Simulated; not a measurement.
# NaSrH3 (model cell, started as cubic perovskite with Sr in the octahedra): phonon inputs changed, part 2 of 2

Wanted: the effect of changed and faulty phonon settings on NaSrH3 (model cell, started as cubic perovskite with Sr in the octahedra).

DFT PBEsol, scalar-relativistic, plane waves, PAW; PAW set soft_1.

So far, highest frequency on the path or at a solved wavevector (cm⁻¹): step 3 (response at finite wavevector) 1354.

The structure was built from a prototype and need not be the compound's stable phase.

## (4) Test: one atom moved

The change under test: one atom moved. Away from rest the second derivatives are not those of a minimum. Against the base run the input also has no typed dielectric and Born tensors, no q mesh and a cap on SCF iterations.

input.yaml reads:

```yaml
crystal:
  lattice:
    - [4.6424375156, 0.0, 0.0]
    - [0.0, 4.6424375156, 0.0]
    - [0.0, 0.0, 4.6424375156]
  atoms:
    - { symbol: Na, position: [0.0172323267, 0.0, 0.0] }
    - { symbol: Sr, position: [0.5, 0.5, 0.5] }
    - { symbol: H, position: [0.5, 0.5, 0.0] }
    - { symbol: H, position: [0.5, 0.0, 0.5] }
    - { symbol: H, position: [0.0, 0.5, 0.5] }
kpoints:
  mp_grid: { grid: [8, 8, 8] }
hamiltonian:
  xc: pbesol
  pseudopotentials: { kind: paw, paw: { folder: soft_1 }, xc_functional: pbe }
scf:
  occupations: { method: fixed }
  max_iter: 80
output:
  eigenvalues: true
phonons:
  method: dfpt
```

The run is started by

```
$ dft run input.yaml --threads 4 --pin off --max-ram 16384MiB --backend cpu --events-out ev --progress --plain --runs-dir out
```

Numbers of over 12 decimals in the logs are rounded to 6 here.

The log of the run:

```text
zone centre: on kpoints.mp_grid the ground state, and the responses unless they are solved on pairs of k-points, stand on 125 of the mesh's 512 k-points, reduced under 4 symmetry operations, with k and −k counted as one. Each operation leaves every solved displacement unchanged or reverses it
[...]
Crystal: 5 atoms, lattice volume = 100.055 Å³
Basis set: ecut = 420 eV, 1935 PW (Γ), exchange–correlation on 64×64×64 points (8 copies of the dense FFT grid, shifted against one another)
Bands: 16, of which v1, the nominal top of the filled ones, is band 11 counted from 1 (10 counted from 0)
Symmetry: 8 space group operations
k-points: 125 of 512 (irreducible under 4 space group operations, time reversal used)
[...]
SCF iter   1: F=—  HF=-5017.249101 eV  |F-HF|=—  |Δ(HF+E_count)|=         —  Δρ=5.20e-2  dr2=3.94e0  ethr=3.10e-3  ⟨swp⟩=6.0  Hψ=10534  notcnv=0  defer=203
[...]
SCF iter   9: F=-5015.772050 eV  HF=-5015.772050 eV  |F-HF|=7.28e-11  |Δ(HF+E_count)|=   2.23e-9  Δρ=1.95e-7  dr2=5.39e-11  ethr=1.00e-12  ⟨swp⟩=15.4  Hψ=18607  notcnv=0
SCF 1 converged in 9 iterations: F = -5015.772050 eV  dr2 = 5.39e-11
[...]
SCF converged after 9 iterations
Free energy (F): -5015.772050 eV
[...]
Internal energy: -5015.772050 eV  (E = F + TS)
E sigma→0 (E₀):  -5015.772050 eV
Fermi energy:    1.134848 eV
[...]
--- Band table (eV; the first three rows and the last of 125) ---
  k-point 0: bands = [... 7 lower, -13.7613, -2.0027, 0.2196, 0.2216, 6.6673, 7.1556, 7.1556, 7.1608, ... 1 higher]
  k-point 1: bands = [... 7 lower, -13.7606, -1.8933, 0.2415, 0.2617, 5.9780, 6.8938, 6.8969, 7.7624, ... 1 higher]
  k-point 2: bands = [... 7 lower, -13.7589, -1.6036, 0.2923, 0.3310, 5.3449, 6.5022, 6.5052, 8.0234, ... 1 higher]
  k-point 124: bands = [... 7 lower, -13.8580, 1.1307, 1.1307, 1.1348, 3.8919, 3.8952, 3.8952, 5.9343, ... 1 higher]
[...]
ASR residual: 1.907e-4 → 0.000e0 eV/Å²; symmetrization residual: 7.098e-7 eV/Å²
  ASR residual per site (eV/Å²): 1.48e-4 1.91e-4 4.24e-5 4.24e-5 2.10e-5
[...]
non-analytic LO–TO correction: not included (Born effective charges unavailable; polar crystals: no LO–TO splitting at Γ)
```

Elapsed: 31 s, on 4 threads of Arm Neoverse V2, shared host; peak memory 0.78 GiB.

The run finished. A setting was moved off its sound value on purpose, so it serves as a test and not as the result.

The fault put into the input: an atom off its rest position.

## (5) Test: coarser exchange-correlation grid

The change under test: coarser exchange-correlation grid. A coarse grid for exchange and correlation breaks translation symmetry slightly, which shows in the acoustic modes. Against the base run the input also has a 2×2×2 q mesh and its own field response in place of the typed tensors.

input.yaml: that of step 4 with these lines changed.

```diff
@@ -6,3 +6,3 @@
   atoms:
-    - { symbol: Na, position: [0.0172323267, 0.0, 0.0] }
+    - { symbol: Na, position: [0.0, 0.0, 0.0] }
     - { symbol: Sr, position: [0.5, 0.5, 0.5] }
@@ -18,3 +18,2 @@
   occupations: { method: fixed }
-  max_iter: 80
 output:
@@ -23 +22,12 @@
   method: dfpt
+  dielectric: true
+  rigid_motions: translations
+  qmesh: [2, 2, 2]
+  temperatures: { t_max: 1000, t_step: 50 }
+  qpath:
+    path:
+      - [[0.0, 0.0, 0.0], [0.0, 0.5, 0.0], [0.5, 0.5, 0.0], [0.0, 0.0, 0.0], [0.5, 0.5, 0.5], [0.0, 0.5, 0.0]]
+      - [[0.5, 0.5, 0.5], [0.5, 0.5, 0.0]]
+    npoints: 10
+basis:
+  xc_grid: 1
```

The log of the run:

```text
[...]
Crystal: 5 atoms, lattice volume = 100.055 Å³
Basis set: ecut = 420 eV, 1935 PW (Γ)
Bands: 16, of which v1, the nominal top of the filled ones, is band 11 counted from 1 (10 counted from 0)
Symmetry: 48 space group operations
k-points: 170 of 512 (irreducible under 2 space group operations, time reversal used)
[...]
SCF iter   1: F=—  HF=-5017.248478 eV  |F-HF|=—  |Δ(HF+E_count)|=         —  Δρ=5.20e-2  dr2=3.94e0  ethr=3.10e-3  ⟨swp⟩=6.0  Hψ=14339  notcnv=0  defer=274
[...]
SCF iter   9: F=-5015.771286 eV  HF=-5015.771286 eV  |F-HF|=7.09e-11  |Δ(HF+E_count)|=   2.21e-9  Δρ=1.83e-7  dr2=4.46e-11  ethr=1.00e-12  ⟨swp⟩=15.2  Hψ=25012  notcnv=0
SCF 1 converged in 9 iterations: F = -5015.771286 eV  dr2 = 4.46e-11
[...]
Bands: 12, of which v1, the nominal top of the filled ones, is band 11 counted from 1 (10 counted from 0)
k-points: 20 of 512
[...]
Eigensolver: Dense (20 Hₖ)
SCF iter   1: F=—  HF=-5015.768885 eV  |F-HF|=—  |Δ(HF+E_count)|=         —  Δρ=1.28e-4  dr2=3.33e-6  ethr=1.00e-1
[...]
SCF iter   3: F=-5015.768889 eV  HF=-5015.768889 eV  |F-HF|=2.80e-9  |Δ(HF+E_count)|=   1.11e-6  Δρ=4.28e-6  dr2=1.88e-8  ethr=4.29e-9
SCF 1 converged in 3 iterations: F = -5015.768889 eV  dr2 = 1.88e-8
[...]
SCF converged after 9 iterations
Free energy (F): -5015.771286 eV
[...]
Internal energy: -5015.771286 eV  (E = F + TS)
E sigma→0 (E₀):  -5015.771286 eV
Fermi energy:    1.133157 eV
[...]
--- Band table (eV; the first three rows and the last of 170) ---
  k-point 0: bands = [... 7 lower, -13.7605, -2.0023, 0.2216, 0.2216, 6.6682, 7.1563, 7.1563, 7.1563, ... 1 higher]
  k-point 1: bands = [... 7 lower, -13.7598, -1.8929, 0.2421, 0.2632, 5.9778, 6.8949, 6.8949, 7.7622, ... 1 higher]
  k-point 2: bands = [... 7 lower, -13.7581, -1.6033, 0.2929, 0.3325, 5.3445, 6.5038, 6.5038, 8.0250, ... 1 higher]
  k-point 169: bands = [... 7 lower, -13.8573, 1.1332, 1.1332, 1.1332, 3.8933, 3.8933, 3.8933, 5.9331, ... 1 higher]
[...]
ASR residual: 2.118e-3 → 0.000e0 eV/Å²; symmetrization residual: 9.415e-7 eV/Å²
  ASR residual per site (eV/Å²): 2.12e-3 1.33e-4 2.80e-5 2.80e-5 2.80e-5
[...]
ε∞ (high-frequency dielectric tensor):
        3.555401     0.000000     0.000000
        0.000000     3.555401     0.000000
        0.000000     0.000000     3.555401
[...]
Born effective charges Z* (e; rows j = field, columns β = displacement):
    site 0:
         1.32752   -0.00000    0.00000
        -0.00000    1.32752    0.00000
        -0.00000   -0.00000    1.32752
    site 1:
         1.63532    0.00000    0.00000
         0.00000    1.63532    0.00000
        -0.00000   -0.00000    1.63532
    site 2:
        -0.96454   -0.00000    0.00000
        -0.00000   -0.96454    0.00000
        -0.00000   -0.00000   -1.03376
    site 3:
        -0.96454   -0.00000    0.00000
         0.00000   -1.03376    0.00000
        -0.00000   -0.00000   -0.96454
    site 4:
        -1.03376   -0.00000   -0.00000
        -0.00000   -0.96454   -0.00000
         0.00000    0.00000   -0.96454
  Z* charge neutrality: 1.738e-3 e pre-enforcement
[...]
optical modes at Γ without the LO–TO term, one row a degenerate level:
      ω (cm⁻¹)  modes    IR ((D/Å)²/amu)
       -346.46      3             0.0000
       -277.52      3           118.7384
        187.00      3            22.9013
       1232.77      3            66.9153
  optical modes at Γ + LO–TO along q̂ = [1.0000, 0.0000, 0.0000]:
      ω (cm⁻¹)  modes    IR ((D/Å)²/amu)
       -346.46      3             0.0000
       -277.52      2            79.1589
         89.77      1             1.7366
        187.00      2            15.2675
        454.90      1            36.5085
       1232.77      2            44.6102
       1295.95      1            31.2732
  optical modes at Γ + LO–TO along q̂ = [0.0000, 1.0000, 0.0000]:
      ω (cm⁻¹)  modes    IR ((D/Å)²/amu)
       -346.46      3             0.0000
       -277.52      2            79.1589
         89.77      1             1.7366
        187.00      2            15.2675
        454.90      1            36.5085
       1232.77      2            44.6102
       1295.95      1            31.2732
  optical modes at Γ + LO–TO along q̂ = [0.0000, 0.0000, 1.0000]:
      ω (cm⁻¹)  modes    IR ((D/Å)²/amu)
       -346.46      3             0.0000
       -277.52      2            79.1589
         89.77      1             1.7366
        187.00      2            15.2675
        454.90      1            36.5085
       1232.77      2            44.6102
       1295.95      1            31.2732
--- Phonons (arbitrary-q DFPT): 4 irreducible q on the 2×2×2 mesh ---
[...]
interpolated dispersion: 63 rows × 15 modes
[...]
```

Run time: 1.7 min. Hardware: 4 threads; peak memory 1.2 GiB.

Numbers from this step:

```yaml
sum_rule_residual_before_enforcement: 0.002118 eV/Å²
miss_of_the_charge_sum_rule: 0.001738 e
estimated_error_of_the_dielectric_tensor: 0.008719
lowest_optical_zone_centre_mode: -346.5 cm⁻¹
```

Frequencies (cm⁻¹) solved at each irreducible wavevector; negative means imaginary. Frequencies by wavevector, by row:

```csv
q in reciprocal lattice units,star,mode 1,mode 2,mode 3,mode 4,mode 13,mode 14,mode 15
0 0 0,1,-346.5,-346.5,-346.5,-277.5,1233,1233,1233
0 0 -0.5,3,-312.5,-312.5,-208.3,-208.3,1232,1232,1323
0 -0.5 -0.5,3,-487.3,-204.1,-204.1,-159,1231,1259,1339
-0.5 -0.5 -0.5,1,-493.6,-493.6,-493.6,-129.5,1258,1258,1354
```

Without the LO-TO term. Patterns of degenerate modes are one choice out of their space. Modes at Γ, with each element's share of the kinetic energy (negative means imaginary):

```csv
mode,frequency (cm⁻¹),symmetry,Na %,Sr %,H %
1,-346.5,T2u,0,0,100
2,-346.5,T2u,0,0,100
3,-346.5,T2u,0,0,100
4,-277.5,T1u,27,2,71
5,-277.5,T1u,27,2,71
6,-277.5,T1u,27,2,71
7,0.0,acoustic,20,77,3
8,0.0,acoustic,20,77,3
9,0.0,acoustic,20,77,3
10,187.0,T1u,52,20,28
11,187.0,T1u,52,20,28
12,187.0,T1u,52,20,28
13,1232.8,T1u,0,1,99
14,1232.8,T1u,0,1,99
15,1232.8,T1u,0,1,99
```

With coarser exchange-correlation grid the modes at Γ move by less than 0.1 cm⁻¹.

## (6) Summary of results

| Property | Result |
| --- | --- |
| highest optical mode at the zone centre (no LO-TO term), base | 1233 cm⁻¹ |
| lowest optical zone-centre mode, base | -346 cm⁻¹ |
| highest optical mode at the zone centre (no LO-TO term), coarser exchange-correlation grid | 1233 cm⁻¹ |
| lowest optical zone-centre mode, coarser exchange-correlation grid | -346 cm⁻¹ |

What this shows: Of the tests that ran, the largest move (2.4 cm⁻¹) comes with one atom moved. With one atom moved the modes at Γ move by up to 2.4 cm⁻¹, and the result is not to be trusted. With coarser exchange-correlation grid the modes at Γ move by less than 0.1 cm⁻¹. The base run itself has imaginary modes: it ran to its end, but the structure is not a minimum. The PAW files were made for PBE and serve the other functionals too. The starting cell was built on a prototype and not taken from a measurement, so the phase need not exist. These are harmonic frequencies at zero temperature: anharmonic shifts, linewidths and thermal expansion are left out.

[Logs are printed without paths, hosts, clocks, repeated set-up lines and the standing remarks that a program may print on its own settings, such as how far it seeks lower states.]

[Hosts, paths, dates, database ids (printed as entryN), source tags and the programs' standing remarks are cut or masked in the printed files.]
